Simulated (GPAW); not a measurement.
Records of electronic-structure calculations.

**Quasiparticle gap of MgBr2 (2H monolayer) in GPAW**

The cell holds 3 atoms: 1 Mg and 2 Br. Cell: a = 3.776 Å, b = 3.776 Å, c = 14.300 Å, α = 90.0°, β = 90.0°, γ = 120.0°. Vacuum lies along c.

```
Mg Br
1.0
     3.77599    0.00000    0.00000
    -1.88799    3.27010    0.00000
     0.00000    0.00000   14.30000
Mg Br
1 2
Direct
  0.33333 0.66667 0.50000
  0.66667 0.33333 0.61695
  0.66667 0.33333 0.38305
```

```
method               : DFT, PBE, plane waves, PAW (and 1 further level or step)
program              : GPAW 26.7.0
settings of one run  : cutoff 550 eV, GPAW PAW setups 1.2.1 data release, 9×9×1 k-mesh
cost                 : 5 runs, 3.9 min in all on 8 MPI ranks of Arm Neoverse V2, shared host (the runs of this entry)
notes                : Values taken over the cell’s volume include its vacuum. The start is a generated structure, not a measured one. Limits: no spin-orbit coupling. Bands and cutoff are finite, so the gap is not at the basis limit. The miss can reach some tenths of an eV and take either sign; the mesh is an error of its own.
PBE gap              : 3.76 eV, direct
G0W0 gap on the mesh : 6.23 eV
GW settings          : 9×9×1 mesh, 133 bands, screening to 48 eV, full frequency, Hilbert transform
known limits         : not at the basis limit; no spin-orbit coupling
```

G0W0 moves the gap on the mesh from 3.76 eV to 6.23 eV (+2.47 eV), with Z of 0.81 and 0.85 at the edges. Only 1 of the mesh's irreducible points was corrected, so a valley elsewhere could overtake.

[Paths, hosts, dates, memory and timing lines, banners, echoed tables and standing remarks are left out of the program output.]

[Logs are printed without paths, hosts, clocks, repeated set-up lines and the standing remarks that a program may print on its own settings, such as how far it seeks lower states.]

[Runs of the session that timed out or met a known fault of the program may be left out.]

[Hosts, paths, dates, database ids (printed as entryN), source tags and the programs' standing remarks are cut or masked in the printed files.]
